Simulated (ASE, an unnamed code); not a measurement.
## Random rock-salt alloy of MnO and NiO (512 atoms): cost and accuracy of settings

One fixed geometry of random rock-salt alloy of MnO and NiO (512 atoms) is solved on a ladder of settings. A setting counts as converged where the r.m.s. difference of forces stays under 1 % of the r.m.s. force.

Main program and level: unnamed code; Kohn-Sham DFT, PBE, PAW (set soft_2), plane waves.

## Step 1: The structure

The cell holds 512 atoms: 96 Ni, 256 O and 160 Mn. Its edges and angles: a = 17.378 Å, b = 17.378 Å, c = 17.378 Å, α = 90.0°, β = 90.0°, γ = 90.0°. It derives from MnO (rock-salt) and NiO, repeated 4×4×4. Rock-salt MnO, 4 x 4 x 4 conventional cells, 96 of 256 Mn sites given to Ni at random (x = 0.375), lattice by Vegard's rule (a = 4.345 Å); not relaxed, displaced by a Gaussian of 0.02 Å.

Limits known from the start: The host structure and its lattice constant were typed by rule, without a check against the phase diagram. Without a Hubbard term or exact exchange, open shells on Mn and Ni are likely too delocalised. Only the Γ point is sampled, in a cell whose shortest periodic width is 17 Å.

## Step 2: Plane-wave single point

This run is the reference for what follows, at a cutoff of 420 eV.

Contents of input.yaml:

```yaml
crystal:
  lattice:
    - [17.378, 0.0, 0.0]
    - [0.0, 17.378, 0.0]
    - [0.0, 0.0, 17.378]
  atoms:
    - { symbol: Ni, position: [0.99919, 0.99741, 0.99945], spin: -2.0 }
    - { symbol: O, position: [0.12645, 0.00049, 0.99952] }
    - { symbol: Mn, position: [0.00057, 0.12511, 0.12285], spin: 4.5 }
    - { symbol: O, position: [0.1261, 0.12593, 0.12446] }
    - { symbol: Mn, position: [0.1244, 0.99829, 0.12549], spin: -4.5 }
    - { symbol: O, position: [0.9997, 0.99906, 0.12649] }
    - { symbol: Ni, position: [0.12582, 0.12564, 0.00125], spin: 2.0 }
    - { symbol: O, position: [0.9993, 0.12548, 0.99594] }
    - { symbol: Ni, position: [0.00078, 0.99783, 0.25062], spin: 2.0 }
    - { symbol: O, position: [0.12361, 0.0019, 0.25004] }
    - { symbol: Ni, position: [0.99927, 0.12495, 0.3758], spin: 2.0 }
    - { symbol: O, position: [0.12372, 0.12373, 0.37576] }
    - { symbol: Mn, position: [0.12564, 0.001, 0.37511], spin: 4.5 }
    - { symbol: O, position: [0.99975, 9.0e-05, 0.37642] }
    - { symbol: Mn, position: [0.12327, 0.12427, 0.25149], spin: -4.5 }
    - { symbol: O, position: [0.9993, 0.12446, 0.25058] }
    - { symbol: Mn, position: [0.00083, 0.99995, 0.49993], spin: 4.5 }
    - { symbol: O, position: [0.12559, 0.00055, 0.49998] }
    - { symbol: Mn, position: [0.99947, 0.12493, 0.62346], spin: 4.5 }
    - { symbol: O, position: [0.12459, 0.12574, 0.62555] }
    - { symbol: Mn, position: [0.12466, 0.00185, 0.62507], spin: -4.5 }
    - { symbol: O, position: [0.99987, 0.99901, 0.62757] }
    - { symbol: Ni, position: [0.1246, 0.12424, 0.4993], spin: 2.0 }
    - { symbol: O, position: [0.00025, 0.12412, 0.50148] }
    - { symbol: Ni, position: [0.99905, 0.99883, 0.75062], spin: -2.0 }
    - { symbol: O, position: [0.12507, 0.00072, 0.74955] }
    - { symbol: Ni, position: [0.00113, 0.12536, 0.87521], spin: -2.0 }
    - { symbol: O, position: [0.12486, 0.12601, 0.87227] }
    - { symbol: Mn, position: [0.12237, 0.00156, 0.87619], spin: 4.5 }
    - { symbol: O, position: [0.9985, 0.00031, 0.87366] }
    - { symbol: Ni, position: [0.12424, 0.12433, 0.75011], spin: -2.0 }
    - { symbol: O, position: [1.0e-05, 0.12506, 0.74992] }
    [... 474 atom lines left out ...]
    - { symbol: Mn, position: [0.75109, 0.87595, 0.87689], spin: 4.5 }
    - { symbol: O, position: [0.87544, 0.87526, 0.87621] }
    - { symbol: Mn, position: [0.87417, 0.75108, 0.87294], spin: -4.5 }
    - { symbol: O, position: [0.75102, 0.75288, 0.8732] }
    - { symbol: Ni, position: [0.8757, 0.87554, 0.74942], spin: 2.0 }
    - { symbol: O, position: [0.74809, 0.87415, 0.74992] }
magnetization:
  spin_polarized: true
kpoints:
  mp_grid: { grid: [1, 1, 1] }
hamiltonian:
  xc: pbe
scf:
  occupations: { method: gaussian, width: 0.05 }
output:
  forces: true
  stress: true
  populations: true
  dos:
    method: { smearing: { sigma: 0.08 } }
    de: 0.1
    projected: { site_lists: { Mn: [Mn], Ni: [Ni], O: [O] } }
  eigenvalues: true
  write_density: true
  write_potential: true
  volumetric_format: npy
  elf: true
```

Run with:

```console
$ dft run input.yaml --threads 32 --pin off --max-ram 143360MiB --backend cuda --events-out ev --progress --plain --runs-dir out
```

Numbers of over 12 decimals in the logs are rounded to 6 here.

Log:

```text
Engine: dft, aarch64-unknown-linux-gnu
Pseudopotentials: kind: paw
Pseudopotential: Ni, paw, valence charge 18, recommended cutoff 420 eV (normal), Ni.paw
Pseudopotential: O, paw, valence charge 6, recommended cutoff 420 eV (normal), O.paw
Pseudopotential: Mn, paw, valence charge 15, recommended cutoff 420 eV (normal), Mn.paw
Functional definition: PBE
  parameter kappa = 0.804
  parameter beta = 0.066725
  exchange = pbe_x(kappa = kappa, mu = beta*pi^2/3)
  correlation = pbe_c(beta = beta)
device memory: the entry about to start is reckoned to put 70.2 GiB on a device that reports 182.5 GiB free
GPU FFT provider: cuFFT
GPU libraries: cuBLAS 13.8.1, cuFFT 12.4.0, cuSOLVER 12.3.2
GPU matrix products: emulated (plane waves: as basis.precision tells), large ones in fixed point in workspaces of 1.00 GiB
Crystal: 512 atoms, lattice volume = 5248.067 Å³
Basis set: ecut = 420 eV, 102399 PW (Γ), exchange–correlation on 240×240×240 points (8 copies of the dense FFT grid, shifted against one another)
Bands: 3946, of which v1, the nominal top of the filled ones, is band 2832 counted from 1 (2831 counted from 0)
Symmetry: 1 space group operations
Space group: P1 (ITA 1), of the structure as read, at distance tolerance 1.7e-4 Å
Magnetic group: BNS 1.1 (UNI 1), of the structure as read, at distance tolerance 1.7e-4 Å
k-points: 1
Non-local potential: Ni, projectors of the file, l = 0: 3, l = 1: 2, l = 2: 3, l = 3: 1
Non-local potential: O, projectors of the file, l = 0: 2, l = 1: 2, l = 2: 1
Non-local potential: Mn, projectors of the file, l = 0: 3, l = 1: 2, l = 2: 3, l = 3: 1
PAW form: soft (Blöchl's): semilocal exchange-correlation on the pseudo side does not see the compensation charge
PAW one-centre angular grid: Ni, 590 points (default); XC on 64 Gauss nodes
PAW one-centre angular grid: O, 110 points (default); XC on 64 Gauss nodes
PAW one-centre angular grid: Mn, 590 points (default); XC on 64 Gauss nodes
Initial density: superposition of atomic densities (chi_scale 0.1, normalization cell, long waves kept (reshape's long-wave potential 0.94 eV rms))
Starting moments: Σ|m| = 912 μB on 256 of 512 sites
Initial wavefunctions: pseudopotential atomic-orbital guess
GPU buffer pool allocated for 1728000 grid points (all kernels)
GPU transforms: local potential and band sums: pruned to the plane-wave sphere, on 120×120×120
Functional: x = pbe(κ = 0.804, μ = 0.219515), c = pbe(β = 0.066725)
SCF iter   1: F=—  HF=-1330424.640251 eV  |F-HF|=—  |Δ(HF+E_count)|=         —  Δρ=2.76e-1 (↑2.76e-1 ↓2.67e-1)  dr2=3.18e4  dr2_m=9.45e2  M=-35.250 μB ∫|m|=540.438 μB  β_m=0.30  ethr=3.10e-3  ⟨swp⟩=4.0  Hψ=24922  notcnv=0  defer=347
preconditioner: auto → Kerker (q_TF=auto, 2.763 Å⁻¹)  [metal: Δε(μ)=0.002 eV  Ē_g=11.028 eV  σ=0.050 eV  W_gap=0.03  n_scr=1862 (ndim 8)  ℏωp=30.8 eV  f_vac=0.000  D(μ)=498.34/eV (n_scr^D=6354)]
spin=Collinear: Kerker preconditioning applied to the charge; magnetization (m = ρ↑ − ρ↓) channel mixes plain (no charge-response kernel on spin).
SCF iter   2: F=—  HF=-1329897.596185 eV  |F-HF|=—  |Δ(HF+E_count)|=    5.27e2  Δρ=2.05e-1 (↑1.99e-1 ↓2.05e-1)  dr2=1.31e4  dr2_m=5.47e2  M=-51.797 μB ∫|m|=632.510 μB  β_m=0.30  ethr=3.10e-3  ⟨swp⟩=7.5  Hψ=32700  notcnv=0  defer=1960
SCF iter   3: F=—  HF=-1329697.555395 eV  |F-HF|=—  |Δ(HF+E_count)|=    2.00e2  Δρ=2.25e-1 (↑2.25e-1 ↓2.21e-1)  dr2=1.92e4  dr2_m=4.26e2  M=-62.790 μB ∫|m|=778.792 μB  β_m=0.30  ethr=3.10e-3  ⟨swp⟩=6.5  Hψ=18637  notcnv=0  defer=1981
SCF iter   4: F=—  HF=-1329583.157537 eV  |F-HF|=—  |Δ(HF+E_count)|=    1.14e2  Δρ=1.42e-1 (↑1.35e-1 ↓1.42e-1)  dr2=3.59e3  dr2_m=3.38e2  M=-46.358 μB ∫|m|=779.362 μB  β_m=0.30  ethr=3.10e-3  ⟨swp⟩=5.5  Hψ=15252  notcnv=0  defer=1998
SCF iter   5: F=—  HF=-1329558.166160 eV  |F-HF|=—  |Δ(HF+E_count)|=    2.50e1  Δρ=8.36e-2 (↑7.19e-2 ↓8.36e-2)  dr2=7.10e2  dr2_m=1.29e2  M=-60.924 μB ∫|m|=777.161 μB  β_m=0.30  ethr=3.10e-3  ⟨swp⟩=8.0  Hψ=26994  notcnv=0  defer=2036
SCF iter   6: F=—  HF=-1329560.216534 eV  |F-HF|=—  |Δ(HF+E_count)|=    2.05e0  Δρ=1.06e-1 (↑9.85e-2 ↓1.06e-1)  dr2=2.23e3  dr2_m=1.39e2  M=-59.629 μB ∫|m|=813.513 μB  β_m=0.30  ethr=3.10e-3  ⟨swp⟩=7.0  Hψ=19847  notcnv=0  defer=2051
SCF iter   7: F=—  HF=-1329575.276308 eV  |F-HF|=—  |Δ(HF+E_count)|=    1.51e1  Δρ=8.31e-2 (↑8.31e-2 ↓7.78e-2)  dr2=1.26e3  dr2_m=1.10e2  M=-67.622 μB ∫|m|=838.653 μB  β_m=0.30  ethr=3.10e-3  ⟨swp⟩=11.0  Hψ=32357  notcnv=0  defer=2042
SCF iter   8: F=—  HF=-1329568.414587 eV  |F-HF|=—  |Δ(HF+E_count)|=    6.86e0  Δρ=6.29e-2 (↑6.29e-2 ↓5.68e-2)  dr2=5.05e2  dr2_m=7.35e1  M=-63.579 μB ∫|m|=837.781 μB  β_m=0.30  ethr=3.10e-3  ⟨swp⟩=8.0  Hψ=21736  notcnv=0  defer=2098
SCF iter   9: F=—  HF=-1329560.401184 eV  |F-HF|=—  |Δ(HF+E_count)|=    8.01e0  Δρ=3.83e-2 (↑3.83e-2 ↓3.70e-2)  dr2=2.44e2  dr2_m=3.49e1  M=-60.887 μB ∫|m|=847.165 μB  β_m=0.30  ethr=3.10e-3  ⟨swp⟩=6.5  Hψ=17596  notcnv=0  defer=2112
SCF iter  10: F=—  HF=-1329568.434751 eV  |F-HF|=—  |Δ(HF+E_count)|=    8.03e0  Δρ=6.08e-2 (↑6.08e-2 ↓5.76e-2)  dr2=6.08e2  dr2_m=5.68e1  M=-62.418 μB ∫|m|=862.751 μB  β_m=0.30  ethr=3.10e-3  ⟨swp⟩=9.0  Hψ=14203  notcnv=0  defer=2113
[...]
spin-set hold released at iteration 12 (site moments contracting): the magnetisation degrees of freedom join the quasi-Newton model from the next iteration; the mixer history was flushed
[...]
SCF iter  83: F=—  HF=-1329565.987807 eV  |F-HF|=—  |Δ(HF+E_count)|=   2.79e-8  Δρ=6.44e-6 (↑6.44e-6 ↓4.86e-6)  dr2=5.40e-6  dr2_m=7.35e-7  M=-63.230 μB ∫|m|=870.891 μB  β_m=0.13  ethr=4.50e-11  ⟨swp⟩=4.5  Hψ=12853  notcnv=0  defer=2094
SCF iter  84: F=—  HF=-1329565.987807 eV  |F-HF|=—  |Δ(HF+E_count)|=   7.08e-8  Δρ=4.35e-6 (↑4.35e-6 ↓3.79e-6)  dr2=2.00e-6  dr2_m=3.95e-7  M=-63.229 μB ∫|m|=870.890 μB  β_m=0.11  ethr=4.50e-11  ⟨swp⟩=3.0  Hψ=11859  notcnv=0  defer=2094
SCF iter  85: F=—  HF=-1329565.987807 eV  |F-HF|=—  |Δ(HF+E_count)|=   8.24e-8  Δρ=2.73e-6 (↑1.95e-6 ↓2.73e-6)  dr2=7.65e-7  dr2_m=1.46e-7  M=-63.230 μB ∫|m|=870.890 μB  β_m=0.13  ethr=3.52e-11  ⟨swp⟩=4.0  Hψ=11612  notcnv=0  defer=2094
SCF iter  86: F=—  HF=-1329565.987806 eV  |F-HF|=—  |Δ(HF+E_count)|=   1.05e-6  Δρ=1.99e-6 (↑1.99e-6 ↓1.99e-6)  dr2=5.53e-7  dr2_m=1.10e-7  M=-63.229 μB ∫|m|=870.890 μB  β_m=0.25  ethr=1.35e-11  ⟨swp⟩=4.0  Hψ=11802  notcnv=0  defer=2094
SCF iter  87: F=—  HF=-1329565.987806 eV  |F-HF|=—  |Δ(HF+E_count)|=   4.21e-8  Δρ=5.18e-6 (↑5.18e-6 ↓3.15e-6)  dr2=2.15e-6  dr2_m=4.04e-7  M=-63.230 μB ∫|m|=870.891 μB  β_m=0.20  ethr=9.77e-12  ⟨swp⟩=4.0  Hψ=11973  notcnv=0  defer=2094  recentre
SCF iter  88: F=—  HF=-1329565.987806 eV  |F-HF|=—  |Δ(HF+E_count)|=   1.63e-9  Δρ=3.50e-6 (↑3.50e-6 ↓2.16e-6)  dr2=1.00e-6  dr2_m=1.94e-7  M=-63.230 μB ∫|m|=870.890 μB  β_m=0.16  ethr=9.77e-12  ⟨swp⟩=3.5  Hψ=11559  notcnv=0  defer=2094
SCF iter  89: F=—  HF=-1329565.987806 eV  |F-HF|=—  |Δ(HF+E_count)|=   2.61e-8  Δρ=1.38e-6 (↑1.38e-6 ↓1.24e-6)  dr2=2.23e-7  dr2_m=4.21e-8  M=-63.229 μB ∫|m|=870.891 μB  β_m=0.17  ethr=9.77e-12  ⟨swp⟩=5.0  Hψ=12249  notcnv=0  defer=2094
SCF iter  90: F=—  HF=-1329565.987806 eV  |F-HF|=—  |Δ(HF+E_count)|=   1.72e-8  Δρ=1.66e-6 (↑1.66e-6 ↓1.48e-6)  dr2=2.98e-7  dr2_m=5.79e-8  M=-63.229 μB ∫|m|=870.891 μB  β_m=0.15  ethr=3.93e-12  ⟨swp⟩=4.5  Hψ=12851  notcnv=0  defer=2094
SCF iter  91: F=—  HF=-1329565.987806 eV  |F-HF|=—  |Δ(HF+E_count)|=   1.14e-8  Δρ=9.51e-7 (↑9.51e-7 ↓9.14e-7)  dr2=1.48e-7  dr2_m=1.97e-8  M=-63.229 μB ∫|m|=870.891 μB  β_m=0.14  ethr=3.93e-12  ⟨swp⟩=5.0  Hψ=17517  notcnv=0  defer=2094
SCF iter  92: F=-1329565.987806 eV  HF=-1329565.987806 eV  |F-HF|=8.34e-8  |Δ(HF+E_count)|=   5.36e-9  Δρ=7.53e-7 (↑7.53e-7 ↓7.13e-7)  dr2=9.37e-8  dr2_m=1.26e-8  M=-63.229 μB ∫|m|=870.891 μB  ethr=1.77e-12  ⟨swp⟩=19.0  Hψ=83568  notcnv=0
SCF 1 converged in 92 iterations: F = -1329565.987806 eV  dr2 = 9.37e-8
  greatest PAW one-centre occupation: 1.004 electrons in one spin orbital (limit 2), on the Mn atom at site 338 (counted from 0), in its partial waves of l = 1
some or all of what a close reads of its open shells is tried by no SCF: some or all of their fillings by name were not asked, since the model of its bands would take too long in so large a cell. Whether a lower state lies along it is not known (a run that goes on reads the state that it goes on from)
SCF converged after 92 iterations
Magnetization: -63.2293 μB (2800.3854 up, 2863.6146 down)
Absolute magnetization: 871.4564 μB (∫|ρ↑−ρ↓|, with the PAW one-centre terms)
Spin contamination: 418.4656 ħ² per cell (⟨S²⟩ above its minimum at these occupations)
Per-site moments (μB) at R_I (Å): [(-1.345492, 0.887902), (-0.100657, 0.884415), (3.975470, 0.899946), (-0.0070783, 0.881654), (-3.968228, 0.892838), [...]
Free energy (F): -1329565.987806 eV
Harris-Foulkes:  -1329565.987806 eV  (|F-HF|=8.34e-8)
Internal energy: -1329565.724586 eV  (E = F + TS)
E sigma→0 (E₀):  -1329565.856196 eV
Entropy (-TS):   -0.263220 eV (-0.514 meV/atom)
Fermi energy:    13.791005 eV
--- Per-component energies (eV) ---
  E_band       = -71494.042466
  E_kinetic    = 119252.195419
  E_local      = -754957.575991  (includes V_loc(G=0)·N_el)
  E_nonlocal   = 114958.613489
  E_hartree    = 308124.463174
  E_xc         = -44507.861977
  E_vxc        = -56934.015865  (∫ρ·V_xc dr)
  E_paw        = -406666.874019  (= ΣΔE_a)
  E_vpaw       = -110062.838715  (= ΣTr[D̂ρ^β])
  E_aug_tail   = 0.668019  (compensation charges beyond the density's cutoff)
  E_ewald      = -665769.352699
  E_smearing   = -0.263220  (= −TS)
  E_closure    = -0.000000  (closes the sum)
  Σ components = -1329565.987806   (vs F -1329565.987806, Δ=0.00e0)
--- Forces (eV/Å), atoms counted from 1 ---
[... 512 lines of forces left out ...]
  max |Σ_I F_I| component: 2.39e-4 eV/Å
--- Stress (GPa, compression-positive) ---
        0.443679       0.121126       0.032914
        0.121126       0.292681       0.058522
        0.032914       0.058522       0.637834
  P = ⅓ Tr σ = 0.4581 GPa (4.581 kbar)
--- Band table (eV) ---
[... left out ...]
--- Löwdin populations: 512 sites ---
  site symbol       q [e]    m [muB]
[... 512 lines, one an atom, left out ...]
  spilling = 0.005143 (of n_electrons = 5664.000000)
```

It took 92 s on 1 × NVIDIA GB200 with 32 threads of Arm Neoverse V2, shared host; peak memory 5.5 GiB; 3.7 min of CPU time.

That memory is the host's; the program planned up to 70.2 GiB on the GPU. Forces of this run were stored rounded, and per-atom blocks of the log weren't kept.

The program notes that the stability of the SCF solution was not settled.

The run gave:

- free energy: -1329565.9878 eV
- free energy per atom: -2596.8086 eV/atom
- SCF cycles: 92
- pressure: 0.4581 GPa
- r.m.s. force component: 0.2565 eV/Å
- longest force: 1.282 eV/Å
- Fermi energy: 13.79 eV
- levels partly filled by over 2 per cent: 30
- total moment: -63.23 μB
- absolute moment: 871.5 μB
- spilling of the projection: 0.005143

The r.m.s. force component of 0.26 eV/Å and the pressure of 0.46 GPa set the scale for the differences below.

## Step 3: RPW86 exchange with PBE correlation+rVV10

The model changes to rPW86 exchange with PBE correlation+rVV10: the semilocal functional is swapped along with the treatment of dispersion, so the differences belong to both.

This step: Kohn-Sham DFT, rPW86 exchange with PBE correlation+rVV10, PAW (set soft_2), plane waves (unnamed code).

input.yaml, as its differences from that of step 2:

```diff
@@ -12,3 +12,4 @@
 hamiltonian:
-  xc: pbe
+  xc: { exchange: rpw86, correlation: pbe }
+  dispersion: rvv10
 scf:
@@ -24,5 +25 @@
   eigenvalues: true
-  write_density: true
-  write_potential: true
-  volumetric_format: npy
-  elf: true
```

Log:

```text
[...]
GPU FFT provider: cuFFT
GPU libraries: cuBLAS 13.8.1, cuFFT 12.4.0, cuSOLVER 12.3.2
[...]
Crystal: 512 atoms, lattice volume = 5248.067 Å³
Basis set: ecut = 420 eV, 102399 PW (Γ), exchange–correlation on 270×270×270 points (8 copies of the dense FFT grid, shifted against one another)
Bands: 3946, of which v1, the nominal top of the filled ones, is band 2832 counted from 1 (2831 counted from 0)
Symmetry: 1 space group operations
[...]
k-points: 1
[... 4 lines on functional and potentials left out ...]
rVV10 density: all electrons in the spheres
[...]
Starting moments: Σ|m| = 912 μB on 256 of 512 sites
[...]
GPU buffer pool allocated for 2460375 grid points (all kernels)
[...]
SCF iter   1: F=—  HF=-1337586.534727 eV  |F-HF|=—  |Δ(HF+E_count)|=         —  Δρ=2.70e-1 (↑2.70e-1 ↓2.62e-1)  dr2=3.26e4  dr2_m=9.29e2  M=-35.259 μB ∫|m|=552.121 μB  β_m=0.30  ethr=3.10e-3
[...]
SCF iter   3: F=—  HF=-1336934.424984 eV  |F-HF|=—  |Δ(HF+E_count)|=    2.75e2  Δρ=2.27e-1 (↑2.27e-1 ↓2.24e-1)  dr2=1.91e4  dr2_m=4.15e2  M=-64.778 μB ∫|m|=766.179 μB  β_m=0.30  ethr=3.10e-3
[...]
SCF iter   9: F=—  HF=-1336786.011294 eV  |F-HF|=—  |Δ(HF+E_count)|=    5.42e0  Δρ=4.52e-2 (↑4.52e-2 ↓4.49e-2)  dr2=2.92e2  dr2_m=4.92e1  M=-57.731 μB ∫|m|=838.948 μB  β_m=0.30  ethr=3.10e-3
[...]
SCF iter  11: F=—  HF=-1336787.539895 eV  |F-HF|=—  |Δ(HF+E_count)|=    3.99e1  Δρ=4.11e-2 (↑4.11e-2 ↓3.94e-2)  dr2=2.04e2  dr2_m=3.89e1  M=-56.365 μB ∫|m|=839.881 μB  β_m=0.07  ethr=3.10e-3
[...]
SCF iter  89: F=—  HF=-1336791.158435 eV  |F-HF|=—  |Δ(HF+E_count)|=   1.72e-8  Δρ=1.60e-6 (↑1.60e-6 ↓9.67e-7)  dr2=2.45e-7  dr2_m=4.10e-8  M=-50.360 μB ∫|m|=865.845 μB  β_m=0.14  ethr=1.77e-12
SCF iter  90: F=-1336791.158435 eV  HF=-1336791.158435 eV  |F-HF|=8.52e-8  |Δ(HF+E_count)|=  6.98e-10  Δρ=8.23e-7 (↑7.29e-7 ↓8.23e-7)  dr2=9.47e-8  dr2_m=1.45e-8  M=-50.360 μB ∫|m|=865.845 μB  ethr=1.77e-12
SCF 1 converged in 90 iterations: F = -1336791.158435 eV  dr2 = 9.47e-8
[...]
SCF converged after 90 iterations
Magnetization: -50.3602 μB (2806.8199 up, 2857.1801 down)
Absolute magnetization: 866.2783 μB (∫|ρ↑−ρ↓|, with the PAW one-centre terms)
[...]
Per-site moments (μB) at R_I (Å): [(1.321397, 0.887902), (0.00471104, 0.884415), (3.950832, 0.899946), (-0.00590484, 0.881654), (-3.941809, 0.892838), [...]
Free energy (F): -1336791.158435 eV
[...]
Internal energy: -1336790.893304 eV  (E = F + TS)
E sigma→0 (E₀):  -1336791.025869 eV
Entropy (-TS):   -0.265130 eV (-0.518 meV/atom)
Fermi energy:    13.867283 eV
[...]
Σ components = -1336791.158435   (vs F -1336791.158435, Δ=0.00e0)
--- Forces (eV/Å), atoms counted from 1 ---
[... 512 lines of forces left out ...]
  max |Σ_I F_I| component: 4.79e-3 eV/Å
--- Stress (GPa, compression-positive) ---
        2.625411       0.125124       0.034616
        0.125124       2.433998       0.064044
        0.034616       0.064044       2.836856
  P = ⅓ Tr σ = 2.6321 GPa (26.321 kbar)
--- Band table (eV) ---
[... left out ...]
--- Löwdin populations: 512 sites ---
  site symbol       q [e]    m [muB]
[... 512 lines, one an atom, left out ...]
  spilling = 0.004948 (of n_electrons = 5664.000000)
```

The job ended after 93 s (1 × NVIDIA GB200 with 32 threads; peak memory 6.2 GiB; 3.8 min of CPU time).

That memory is the host's; the program planned up to 70.8 GiB on the GPU.

The program notes that starting moments were not kept.

Keys that differ from the reference: hamiltonian.dispersion = "rvv10", hamiltonian.xc removed, hamiltonian.xc.correlation = "pbe" and hamiltonian.xc.exchange = "rpw86".

Forces differ from the reference by 45 meV/Å r.m.s., 17 % of their size; the pressure by +2.2 GPa. The magnetic state differs (moment -50.4 against -63.2 μB), so this needn't be the setting's effect alone.

(Part 1 of 3 ends here.)

[Logs are printed without paths, hosts, clocks, repeated set-up lines and the standing remarks that a program may print on its own settings, such as how far it seeks lower states.]

[Hosts, paths, dates, database ids (printed as entryN), source tags and the programs' standing remarks are cut or masked in the printed files.]
